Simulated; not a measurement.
## CH2 on Al(111), bridge start, 2x2 cell: photoemission fingerprints: cost of one run

DFT, PBE, plane-wave PAW, default files, scalar-relativistic. The cell holds 19 atoms.

The input, input.yaml:

```yaml
crystal:
  lattice:
    - [5.713422792, 0.0, 0.0]
    - [2.856711396, 4.9479692804, 0.0]
    - [0.0, 0.0, 24.0674852626]
  atoms:
    - { symbol: H, position: [0.407593934, 0.0, 0.68837625] }
    - { symbol: H, position: [0.09532263, 0.0, 0.68837625] }
    - { symbol: C, position: [0.253009836, 0.0, 0.662615354] }
[... 10 atom lines left out ...]
    - { symbol: Al, position: [0.166666667, 0.666666667, 0.408538532] }
    - { symbol: Al, position: [0.666666667, 0.666666667, 0.408538532] }
    - { symbol: Al, position: [0.0, 0.0, 0.31162375] }
    - { symbol: Al, position: [0.5, 0.0, 0.31162375] }
    - { symbol: Al, position: [0.0, 0.5, 0.31162375] }
    - { symbol: Al, position: [0.5, 0.5, 0.31162375] }
kpoints:
  mp_grid: { grid: [6, 6, 1] }
scf:
  occupations: { method: fermi_dirac, width: 0.05 }
  n_extra_bands: 15
hamiltonian:
  xc: pbe
  pseudopotentials: { kind: paw }
output:
  forces: true
  write_potential: true
  volumetric_format: []
efield:
  axis: 3
  dipole_correction: true
relax:
  f_tol: 0.03
  max_steps: 45
  constraints: [{ sites: [11, 12, 13, 14, 15, 16, 17, 18] }]
```

Command:

```
dft run input.yaml --threads 4 --pin off --max-ram 12288MiB --backend cpu --events-out ev --progress --plain --runs-dir out
```

The cutoff in use is 420 eV. For reference, a run of the same kind (4 atoms, 37 k-points, 18 bands and 3,061 plane waves; 16 SCF cycles) took 5.4 s and 0.42 GiB on the same hardware.

Q: Estimate wall time and peak memory on 4 threads of Arm Neoverse V2, shared host.

A cutoff of 420 eV is a sphere of radius 10.5 Å⁻¹, so a cell of 680 Å³ holds about V·G³/6π² = 13,297 plane waves. At two electrons a band, the 54 electrons need 27 bands, and 15 more are carried. Symmetry cuts the 6×6×1 mesh from 36 to 20 points. The run has 20 k-points, 42 bands and 13,425 plane waves. Taking the work of a cycle as k-points × spins × bands × plane waves, that is 5.5 times the reference, or 30 s at the reference's 16 cycles. The run needed 57 SCF cycles over 10 ionic steps, which makes it about 1.8 min. One copy of the wavefunctions takes 0.17 GiB at 16 bytes a coefficient, against 0.03 GiB in the reference; grids, projectors and work arrays come on top. Measured: about 1.8 min, with a peak of 1.2 GiB. The estimate holds within 25 %.

[Logs are printed without paths, hosts, clocks, repeated set-up lines and the standing remarks that a program may print on its own settings, such as how far it seeks lower states.]

[Hosts, paths, dates, database ids (printed as entryN), source tags and the programs' standing remarks are cut or masked in the printed files.]

[Maps of the electrostatic potential energy from the program leave out the sawtooth potential of an applied field or a dipole correction, so their vacuum need not be flat; work functions include it.]
